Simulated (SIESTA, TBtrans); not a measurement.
# Transport through two Fe(100) faces with their outer planes 2.6 Å apart, first of a series, part 3 of 3

Aim: the trend of the conductance over a series that starts from two Fe(100) faces with their outer planes 2.6 Å apart. The current runs along the third cell vector; the first and last atoms are layers of the leads.

SIESTA 5.4.2 and TBtrans 5.4.2; PBE, numerical atomic orbitals (DZP), PseudoDojo norm-conserving files converted to PSML; Green functions with half-infinite leads (the session's first sound run).

So far, conductance (G₀): step 4 (T(E) at 0 V, case gap 2.6 Å) 0.468; step 6 (another cell, case gap 3.1 Å) 0.357; step 8 (another cell, case gap 3.6 Å) 0.258.

**9. Self-consistent junction, 0 V, case gap 4.1 Å**

This step: PBE, numerical atomic orbitals (DZP), PseudoDojo norm-conserving files converted to PSML; periodic run of the junction (SIESTA 5.4.2).

Changed here: gap 4.1 Å.

File DEV.fdf:

```
SystemLabel DEV
NumberOfAtoms 16
NumberOfSpecies 1
%block ChemicalSpeciesLabel
  1 26 Fe
%endblock ChemicalSpeciesLabel
LatticeConstant 1.0 Ang
%block LatticeVectors
  2.830000 0.000000 0.000000
  0.000000 2.830000 0.000000
  0.000000 0.000000 25.325000
%endblock LatticeVectors
AtomicCoordinatesFormat Ang
%block AtomicCoordinatesAndAtomicSpecies
  0.000000 0.000000 0.707500 1
  1.415000 1.415000 2.122500 1
  0.000000 0.000000 3.537500 1
  1.415000 1.415000 4.952500 1
  0.000000 0.000000 6.367500 1
  1.415000 1.415000 7.782500 1
  0.000000 0.000000 9.197500 1
  1.415000 1.415000 10.612500 1
  0.000000 0.000000 14.712500 1
  1.415000 1.415000 16.127500 1
  0.000000 0.000000 17.542500 1
  1.415000 1.415000 18.957500 1
  0.000000 0.000000 20.372500 1
  1.415000 1.415000 21.787500 1
  0.000000 0.000000 23.202500 1
  1.415000 1.415000 24.617500 1
%endblock AtomicCoordinatesAndAtomicSpecies
%block DM.InitSpin
  1 2.50
  2 2.50
  3 2.50
  4 2.50
  5 2.50
  6 2.50
  7 2.50
  8 2.50
  9 2.50
  10 2.50
  11 2.50
  12 2.50
  13 2.50
  14 2.50
  15 2.50
  16 2.50
%endblock DM.InitSpin
XC.Functional GGA
XC.Authors PBE
PAO.BasisSize DZP
PAO.EnergyShift 0.01 Ry
PAO.SplitNorm 0.15
Mesh.Cutoff 300 Ry
ElectronicTemperature 300 K
Spin polarized
MaxSCFIterations 200
SCF.MustConverge true
SCF.DM.Tolerance 0.0001
SCF.H.Tolerance 0.001 eV
SCF.Mixer.Method Pulay
SCF.Mixer.Weight 0.05
SCF.Mixer.History 10
WriteMullikenPop 1
%block kgrid.MonkhorstPack
  10 0 0 0.0
  0 10 0 0.0
  0 0 2 0.0
%endblock kgrid.MonkhorstPack
%block TS.Elecs
  Left
  Right
%endblock TS.Elecs
%block TS.Elec.Left
  HS ELEC.TSHS
  DM-init bulk
  chemical-potential Left
  semi-inf-direction -A3
  electrode-position 1
  bulk true
  Eta 0.0001 eV
  Out-of-core true
  tbt.Out-of-core false
%endblock TS.Elec.Left
%block TS.Elec.Right
  HS ELEC.TSHS
  DM-init bulk
  chemical-potential Right
  semi-inf-direction +A3
  electrode-position end -1
  bulk true
  Eta 0.0001 eV
  Out-of-core true
  tbt.Out-of-core false
%endblock TS.Elec.Right
%block TS.ChemPots
  Left
  Right
%endblock TS.ChemPots
%block TS.ChemPot.Left
  mu V/2
  contour.eq
    begin
      C-Left
      T-Left
    end
%endblock TS.ChemPot.Left
%block TS.Contour.C-Left
  part circle
  from -110.0 eV + V/2 to -10 kT + V/2
  points 40
  method g-legendre
%endblock TS.Contour.C-Left
%block TS.Contour.T-Left
  part tail
  from prev to inf
  points 10
  method g-fermi
%endblock TS.Contour.T-Left
%block TS.ChemPot.Right
  mu -V/2
  contour.eq
    begin
      C-Right
      T-Right
    end
%endblock TS.ChemPot.Right
%block TS.Contour.C-Right
  part circle
  from -110.0 eV - V/2 to -10 kT - V/2
  points 40
  method g-legendre
%endblock TS.Contour.C-Right
%block TS.Contour.T-Right
  part tail
  from prev to inf
  points 10
  method g-fermi
%endblock TS.Contour.T-Right
TS.Elecs.Neglect.Principal true
TS.Contours.Eq.Pole 2.5 eV
%block TS.Contours.nEq
  neq
%endblock TS.Contours.nEq
%block TS.Contour.nEq.neq
  part line
  from -|V|/2 - 5 kT to |V|/2 + 5 kT
  delta 0.02 eV
  method mid-rule
%endblock TS.Contour.nEq.neq
Diag.ParallelOverK true
SaveElectrostaticPotential true
DM.UseSaveDM true
SolutionMethod diagon
TS.HS.Save true
```

The run is started by

```bash
$ OMP_NUM_THREADS=1 mpirun -n 4 siesta DEV.fdf > s3.scf0.out
```

What it wrote:

```text
[...]
initatomlists: Number of atoms, orbitals, and projectors:     16   304   288
siesta: k-grid: Number of k-points = 116
Attempting to read DM from file... Failed...
InitMesh: MESH = 30 x 30 x 270 = 243000
[...]
iscf     Eharris(eV)        E_KS(eV)     FreeEng(eV)     dDmax    Ef(eV) dHmax(eV)
[...]
scf:   37   -54551.651930   -54551.651929   -54551.688012  0.000024 -4.452108  0.001659
   scf:   38   -54551.651932   -54551.651930   -54551.688012  0.000045 -4.452099  0.002431
   scf:   39   -54551.651931   -54551.651931   -54551.688013  0.000084 -4.452139  0.001101
   scf:   40   -54551.651930   -54551.651930   -54551.688013  0.000007 -4.452161  0.000796
[...]
SCF Convergence by DM+H criterion
max |DM_out - DM_in|         :     0.0000073032
max |H_out - H_in|      (eV) :     0.0007960077
SCF cycle converged after 40 iterations
siesta:         Total =  -54551.651930
siesta:         Fermi =      -4.452161
Job completed
```

It took 2.7 min on 4 MPI ranks of Intel Xeon 6975P-C (Granite Rapids), shared host; peak memory 0.96 GiB.

Mulliken moment by atom:

```csv
atom,Mulliken moment (μB)
Fe1,2.20
Fe2,2.22
Fe3,2.23
Fe4,2.25
Fe5,2.29
Fe6,2.39
Fe7,2.35
Fe8,3.15
Fe9,3.15
Fe10,2.35
Fe11,2.39
Fe12,2.29
Fe13,2.25
Fe14,2.23
Fe15,2.22
Fe16,2.20
```

**10. Transmission at zero bias, case gap 4.1 Å**

This step: PBE, numerical atomic orbitals (DZP), PseudoDojo norm-conserving files converted to PSML; Hamiltonian of the periodic cell between leads' self-energies (TBtrans 5.4.2).

File TBT.fdf:

```
TS.Voltage 0 eV
TBT.HS DEV.TSHS
%block TBT.k
  18 0 0 0.0
  0 18 0 0.0
  0 0 1 0.0
%endblock TBT.k
%block TBT.Contour.line
  from -1.02 eV to 1.02 eV
  delta 0.04 eV
  method mid-rule
%endblock TBT.Contour.line
TBT.T.Bulk true
TBT.DOS.Gf true
TBT.T.Eig 0
TBT.Elecs.Eta 0.0001 eV
%include DEV.fdf
```

The run is started by

```bash
$ OMP_NUM_THREADS=1 mpirun -n 4 tbtrans TBT.fdf > s3.tbt0.out
```

What it wrote:

```text
[set-up: chosen lines alone; mixer, timer, moment and ruler lines and repeats of a warning are left out throughout]
                           *  WELCOME TO TBtrans  *
reinit: Reading from file TBT.fdf
reinit: System Label: DEV
tbt: Number of transport k-points = 164
tbt: Electronic temperature (reference)             =  300.0000 K
tbt: No applied bias
tbt:           >> Electrodes <<
tbt: >> Left
tbt:   Chemical shift                               =    0.000000 eV
tbt:   Electronic temperature                       =  300.000000 K
[...]
Left principal cell is perfect!
 Right principal cell is perfect!
Region (4): [A]-device
  [ 7 -- 10 ]
  [ 1 -- 6 ]
  [ 7 -- 8 ]
  [ 11 -- 16 ]
  [ 9 -- 10 ]
Region (3): [TRI] device region
tbt: [memory] sum of electrode and sparse: 7.865 MB
tbt: Estimated file size of DEV.TBT_UP.nc: 9.804 MB
[...]
Currents (ensure entire Fermi function window):
Left -> Right, V [V] / I [A]:  0.00000     V /  0.00000     A
Left -> Right, V [V] / P [W]:  0.00000     V /  0.00000     W
[...]
tbt: Estimated file size of DEV.TBT_DN.nc: 9.804 MB
[...]
Currents (ensure entire Fermi function window):
Left -> Right, V [V] / I [A]:  0.00000     V /  0.00000     A
Left -> Right, V [V] / P [W]:  0.00000     V /  0.00000     W
```

Elapsed: 4.9 min, on 4 MPI ranks; peak memory 0.3 GiB.

Each spin. The transmission by energy, zero at the Fermi level:

```csv
energy (eV),up,down
-1.000,0.110,0.109
-0.920,0.116,0.126
-0.800,0.158,0.182
-0.720,0.165,0.242
-0.600,0.195,0.270
-0.520,0.203,0.258
-0.440,0.213,0.269
-0.320,0.239,0.191
-0.240,0.275,0.165
-0.160,0.260,0.157
-0.040,0.274,0.0545
0.000,0.279,0.0792
0.040,0.284,0.0929
0.160,0.298,0.0746
0.240,0.310,0.0536
0.320,0.326,0.0885
0.440,0.345,0.0908
0.520,0.358,0.105
0.600,0.372,0.112
0.720,0.389,0.107
0.800,0.402,0.105
0.920,0.406,0.157
1.000,0.419,0.129
```

The conductance is 0.180 G0, 0.39 times that of the case gap 2.6 Å. Per area that is a resistance of 0.00574 Ω µm².

**11. Self-consistent junction, 0 V, case gap 4.6 Å**

This step: PBE, numerical atomic orbitals (DZP), PseudoDojo norm-conserving files converted to PSML; periodic run of the junction (SIESTA 5.4.2).

Changed here: gap 4.6 Å.

Edit DEV.fdf of step 9 so:

```diff
@@ -10,3 +10,3 @@
   0.000000 2.830000 0.000000
-  0.000000 0.000000 25.325000
+  0.000000 0.000000 25.825000
 %endblock LatticeVectors
@@ -22,10 +22,10 @@
   1.415000 1.415000 10.612500 1
-  0.000000 0.000000 14.712500 1
-  1.415000 1.415000 16.127500 1
-  0.000000 0.000000 17.542500 1
-  1.415000 1.415000 18.957500 1
-  0.000000 0.000000 20.372500 1
-  1.415000 1.415000 21.787500 1
-  0.000000 0.000000 23.202500 1
-  1.415000 1.415000 24.617500 1
+  0.000000 0.000000 15.212500 1
+  1.415000 1.415000 16.627500 1
+  0.000000 0.000000 18.042500 1
+  1.415000 1.415000 19.457500 1
+  0.000000 0.000000 20.872500 1
+  1.415000 1.415000 22.287500 1
+  0.000000 0.000000 23.702500 1
+  1.415000 1.415000 25.117500 1
 %endblock AtomicCoordinatesAndAtomicSpecies
```

The run is started by

```bash
$ OMP_NUM_THREADS=1 mpirun -n 4 siesta DEV.fdf > s4.scf0.out
```

What it wrote:

```text
[...]
initatomlists: Number of atoms, orbitals, and projectors:     16   304   288
siesta: k-grid: Number of k-points = 116
Attempting to read DM from file... Failed...
InitMesh: MESH = 30 x 30 x 270 = 243000
[...]
iscf     Eharris(eV)        E_KS(eV)     FreeEng(eV)     dDmax    Ef(eV) dHmax(eV)
[...]
scf:   41   -54551.467902   -54551.467904   -54551.506849  0.000042 -4.401221  0.001367
   scf:   42   -54551.467912   -54551.467908   -54551.506850  0.000083 -4.401238  0.001170
   scf:   43   -54551.467915   -54551.467912   -54551.506851  0.000037 -4.401237  0.001094
   scf:   44   -54551.467916   -54551.467914   -54551.506851  0.000037 -4.401246  0.000926
[...]
SCF Convergence by DM+H criterion
max |DM_out - DM_in|         :     0.0000365913
max |H_out - H_in|      (eV) :     0.0009258446
SCF cycle converged after 44 iterations
siesta:         Total =  -54551.467914
siesta:         Fermi =      -4.401246
Job completed
```

Run time: 3 min. Hardware: 4 MPI ranks; peak memory 0.96 GiB.

Mulliken moment by atom:

```csv
atom,Mulliken moment (μB)
Fe1,2.20
Fe2,2.22
Fe3,2.23
Fe4,2.25
Fe5,2.28
Fe6,2.41
Fe7,2.35
Fe8,3.18
Fe9,3.18
Fe10,2.35
Fe11,2.41
Fe12,2.28
Fe13,2.25
Fe14,2.23
Fe15,2.22
Fe16,2.20
```

**12. T(E) at 0 V, case gap 4.6 Å**

This step: PBE, numerical atomic orbitals (DZP), PseudoDojo norm-conserving files converted to PSML; Hamiltonian of the periodic cell between leads' self-energies (TBtrans 5.4.2).

TBT.fdf is that of step 10.

The run is started by

```bash
$ OMP_NUM_THREADS=1 mpirun -n 4 tbtrans TBT.fdf > s4.tbt0.out
```

What it wrote:

```text
[set-up: chosen lines alone; mixer, timer, moment and ruler lines and repeats of a warning are left out throughout]
                           *  WELCOME TO TBtrans  *
reinit: Reading from file TBT.fdf
reinit: System Label: DEV
tbt: Number of transport k-points = 164
tbt: Electronic temperature (reference)             =  300.0000 K
tbt: No applied bias
tbt:           >> Electrodes <<
tbt: >> Left
tbt:   Chemical shift                               =    0.000000 eV
tbt:   Electronic temperature                       =  300.000000 K
[...]
Left principal cell is perfect!
 Right principal cell is perfect!
Region (4): [A]-device
  [ 7 -- 10 ]
  [ 1 -- 6 ]
  [ 7 -- 8 ]
  [ 11 -- 16 ]
  [ 9 -- 10 ]
Region (3): [TRI] device region
tbt: [memory] sum of electrode and sparse: 7.838 MB
tbt: Estimated file size of DEV.TBT_UP.nc: 9.804 MB
[...]
Currents (ensure entire Fermi function window):
Left -> Right, V [V] / I [A]:  0.00000     V /  0.00000     A
Left -> Right, V [V] / P [W]:  0.00000     V /  0.00000     W
[...]
tbt: Estimated file size of DEV.TBT_DN.nc: 9.804 MB
[...]
Currents (ensure entire Fermi function window):
Left -> Right, V [V] / I [A]:  0.00000     V /  0.00000     A
Left -> Right, V [V] / P [W]:  0.00000     V /  0.00000     W
```

Wall time 5 min (4 MPI ranks); peak memory 0.3 GiB.

Each spin. Transmission against energy, zero at the Fermi level:

```csv
energy (eV),up,down
-1.000,0.0472,0.0321
-0.920,0.0516,0.0533
-0.800,0.0684,0.0652
-0.720,0.0760,0.0849
-0.640,0.108,0.0916
-0.600,0.0910,0.101
-0.520,0.0964,0.108
-0.440,0.103,0.105
-0.320,0.117,0.0836
-0.240,0.134,0.0976
-0.160,0.131,0.0944
-0.040,0.142,0.0585
0.000,0.146,0.0485
0.040,0.150,0.0855
0.160,0.160,0.0886
0.240,0.168,0.0882
0.320,0.177,0.111
0.440,0.190,0.121
0.520,0.199,0.122
0.600,0.207,0.149
0.720,0.220,0.144
0.800,0.228,0.130
0.920,0.234,0.211
1.000,0.242,0.290
```

The conductance is 0.107 G0, 0.23 times that of the case gap 2.6 Å. Per area that is a resistance of 0.00967 Ω µm².

**13. The junction at zero bias, case gap 5.2 Å**

This step: PBE, numerical atomic orbitals (DZP), PseudoDojo norm-conserving files converted to PSML; periodic run of the junction (SIESTA 5.4.2).

Changed here: gap 5.2 Å.

Edit DEV.fdf of step 11 so:

```diff
@@ -10,3 +10,3 @@
   0.000000 2.830000 0.000000
-  0.000000 0.000000 25.825000
+  0.000000 0.000000 26.425000
 %endblock LatticeVectors
@@ -22,10 +22,10 @@
   1.415000 1.415000 10.612500 1
-  0.000000 0.000000 15.212500 1
-  1.415000 1.415000 16.627500 1
-  0.000000 0.000000 18.042500 1
-  1.415000 1.415000 19.457500 1
-  0.000000 0.000000 20.872500 1
-  1.415000 1.415000 22.287500 1
-  0.000000 0.000000 23.702500 1
-  1.415000 1.415000 25.117500 1
+  0.000000 0.000000 15.812500 1
+  1.415000 1.415000 17.227500 1
+  0.000000 0.000000 18.642500 1
+  1.415000 1.415000 20.057500 1
+  0.000000 0.000000 21.472500 1
+  1.415000 1.415000 22.887500 1
+  0.000000 0.000000 24.302500 1
+  1.415000 1.415000 25.717500 1
 %endblock AtomicCoordinatesAndAtomicSpecies
```

The run is started by

```bash
$ OMP_NUM_THREADS=1 mpirun -n 4 siesta DEV.fdf > s5.scf0.out
```

What it wrote:

```text
[...]
initatomlists: Number of atoms, orbitals, and projectors:     16   304   288
siesta: k-grid: Number of k-points = 116
Attempting to read DM from file... Failed...
InitMesh: MESH = 30 x 30 x 288 = 259200
[...]
iscf     Eharris(eV)        E_KS(eV)     FreeEng(eV)     dDmax    Ef(eV) dHmax(eV)
[...]
scf:   41   -54551.360792   -54551.360796   -54551.400888  0.000030 -4.333559  0.001351
   scf:   42   -54551.360826   -54551.360811   -54551.400889  0.000103 -4.333573  0.001184
   scf:   43   -54551.360815   -54551.360813   -54551.400889  0.000031 -4.333597  0.001085
   scf:   44   -54551.360815   -54551.360814   -54551.400889  0.000020 -4.333613  0.000523
[...]
SCF Convergence by DM+H criterion
max |DM_out - DM_in|         :     0.0000201928
max |H_out - H_in|      (eV) :     0.0005229160
SCF cycle converged after 44 iterations
siesta:         Total =  -54551.360814
siesta:         Fermi =      -4.333613
Job completed
```

Wall time 3 min (4 MPI ranks); peak memory 0.96 GiB.

Mulliken moment by atom:

```csv
atom,Mulliken moment (μB)
Fe1,2.20
Fe2,2.23
Fe3,2.23
Fe4,2.26
Fe5,2.28
Fe6,2.42
Fe7,2.35
Fe8,3.19
Fe9,3.19
Fe10,2.35
Fe11,2.42
Fe12,2.28
Fe13,2.26
Fe14,2.23
Fe15,2.23
Fe16,2.20
```

**14. T(E) at 0 V, case gap 5.2 Å**

This step: PBE, numerical atomic orbitals (DZP), PseudoDojo norm-conserving files converted to PSML; Hamiltonian of the periodic cell between leads' self-energies (TBtrans 5.4.2).

TBT.fdf is that of step 12.

The run is started by

```bash
$ OMP_NUM_THREADS=1 mpirun -n 4 tbtrans TBT.fdf > s5.tbt0.out
```

What it wrote:

```text
[set-up: chosen lines alone; mixer, timer, moment and ruler lines and repeats of a warning are left out throughout]
                           *  WELCOME TO TBtrans  *
reinit: Reading from file TBT.fdf
reinit: System Label: DEV
tbt: Number of transport k-points = 164
tbt: Electronic temperature (reference)             =  300.0000 K
tbt: No applied bias
tbt:           >> Electrodes <<
tbt: >> Left
tbt:   Chemical shift                               =    0.000000 eV
tbt:   Electronic temperature                       =  300.000000 K
[...]
Left principal cell is perfect!
 Right principal cell is perfect!
Region (4): [A]-device
  [ 7 -- 10 ]
  [ 1 -- 6 ]
  [ 7 -- 8 ]
  [ 11 -- 16 ]
  [ 9 -- 10 ]
Region (3): [TRI] device region
tbt: [memory] sum of electrode and sparse: 7.832 MB
tbt: Estimated file size of DEV.TBT_UP.nc: 9.804 MB
[...]
Currents (ensure entire Fermi function window):
Left -> Right, V [V] / I [A]:  0.00000     V /  0.00000     A
Left -> Right, V [V] / P [W]:  0.00000     V /  0.00000     W
[...]
tbt: Estimated file size of DEV.TBT_DN.nc: 9.804 MB
[...]
Currents (ensure entire Fermi function window):
Left -> Right, V [V] / I [A]:  0.00000     V /  0.00000     A
Left -> Right, V [V] / P [W]:  0.00000     V /  0.00000     W
```

Wall time 4.9 min (4 MPI ranks); peak memory 0.3 GiB.

Each spin. Table of transmission by energy, zero at the Fermi level:

```csv
energy (eV),up,down
-1.000,0.0112,0.00489
-0.920,0.0123,0.00961
-0.840,0.0210,0.00938
-0.800,0.0162,0.0105
-0.720,0.0207,0.0157
-0.640,0.0297,0.0144
-0.600,0.0218,0.0179
-0.520,0.0234,0.0207
-0.440,0.0251,0.0169
-0.320,0.0289,0.0114
-0.240,0.0332,0.0125
-0.160,0.0329,0.00909
-0.040,0.0361,0.0433
0.000,0.0372,0.0745
0.040,0.0383,0.0885
0.160,0.0412,0.0414
0.240,0.0435,0.0519
0.320,0.0461,0.0796
0.440,0.0496,0.0879
0.520,0.0521,0.109
0.600,0.0545,0.132
0.720,0.0581,0.154
0.800,0.0606,0.139
0.920,0.0628,0.156
1.000,0.0653,0.220
```

The conductance is 0.0503 G0, 0.11 times that of the case gap 2.6 Å. Per area that is a resistance of 0.0205 Ω µm².

**15. Side by side**

The runs compared:

```csv
case,conductance (G₀)
gap 2.6 Å,0.4679
gap 3.1 Å,0.3566
gap 3.6 Å,0.2579
gap 4.1 Å,0.1802
gap 4.6 Å,0.1069
gap 5.2 Å,0.05030
```

The runs together, line up. Table of transmission, up by energy, zero at the Fermi level:

```csv
energy (eV),gap 2.6 Å,gap 3.1 Å,gap 3.6 Å,gap 4.1 Å,gap 4.6 Å,gap 5.2 Å
-1.000,0.471,0.343,0.215,0.110,0.0472,0.0112
-0.920,0.512,0.330,0.207,0.116,0.0516,0.0123
-0.840,0.620,0.415,0.264,0.165,0.0839,0.0210
-0.760,0.613,0.438,0.285,0.164,0.0744,0.0177
-0.680,0.579,0.439,0.307,0.186,0.0862,0.0205
-0.600,0.641,0.481,0.326,0.195,0.0910,0.0218
-0.520,0.634,0.479,0.331,0.203,0.0964,0.0234
-0.440,0.631,0.486,0.341,0.213,0.103,0.0251
-0.360,0.654,0.511,0.362,0.228,0.111,0.0274
-0.280,0.663,0.527,0.393,0.261,0.132,0.0342
-0.200,0.703,0.564,0.403,0.258,0.129,0.0319
-0.120,0.692,0.556,0.404,0.264,0.135,0.0338
-0.040,0.686,0.558,0.412,0.274,0.142,0.0361
0.000,0.684,0.560,0.417,0.279,0.146,0.0372
0.040,0.685,0.564,0.421,0.284,0.150,0.0383
0.120,0.687,0.571,0.430,0.293,0.156,0.0402
0.200,0.692,0.580,0.441,0.303,0.163,0.0423
0.280,0.727,0.622,0.475,0.324,0.175,0.0451
0.360,0.746,0.644,0.500,0.345,0.187,0.0485
0.440,0.757,0.646,0.495,0.345,0.190,0.0496
0.520,0.789,0.669,0.513,0.358,0.199,0.0521
0.600,0.840,0.697,0.531,0.372,0.207,0.0545
0.640,0.840,0.700,0.536,0.377,0.211,0.0557
0.680,0.839,0.702,0.541,0.383,0.215,0.0569
0.760,0.838,0.708,0.553,0.396,0.224,0.0594
0.840,0.831,0.703,0.563,0.408,0.232,0.0615
0.920,0.833,0.707,0.560,0.406,0.234,0.0628
1.000,0.817,0.715,0.573,0.419,0.242,0.0653
```

**16. Trend over the series**

This step: conductance over a series of junctions (SIESTA post-processed).

The members are gathered to read the trend.

The conductance by gap:

```csv
gap (Å),"conductance (G0 = 2e²/h, a cell)"
2.60,0.468
3.10,0.357
3.60,0.258
4.10,0.180
4.60,0.107
5.20,0.0503
```

**17. Results**

| Quantity | Value |
| --- | --- |
| conductance, gap 2.6 Å | 0.468 G₀ |
| conductance, gap 5.2 Å | 0.0503 G₀ |

In words: The conductance goes from 0.468 to 0.0503 G0 as the gap goes from 2.6 to 5.2 Å, falling at every step. At the widest gap some transverse wave vectors still pass with T up to 0.97, so this is not plain tunnelling and no barrier height is read from it. In the case gap 2.6 Å the junction passes 33 % of what the lead's channels allow. Its spin polarisation (up − down)/(up + down) at the Fermi level is 47 %, and it runs from 42 to 50 % within 0.08 eV. The geometry stands as built, unrelaxed; at zero bias the first case bears forces up to 1.3 eV/Å on atoms away from the electrode layers. In the case gap 5.2 Å T(E), summed over spins, doesn't run one way near the Fermi level; it lies from 0.046 to 0.13 within 0.08 eV. The transverse mesh and the energy step were not refined, so the conductance is not shown to be converged. Of the session's 22 records, 8 are not shown: repeated electrode runs and relaxations, cycles of the same form as earlier ones, some side tests of settings, or summaries that rest on unsound runs.

[Logs are printed without paths, hosts, clocks, repeated set-up lines and the standing remarks that a program may print on its own settings, such as how far it seeks lower states.]

[Hosts, paths, dates, database ids (printed as entryN), source tags and the programs' standing remarks are cut or masked in the printed files.]

[The hand estimate by Mott's formula is printed only where it lies within 25 % of the full integral.]
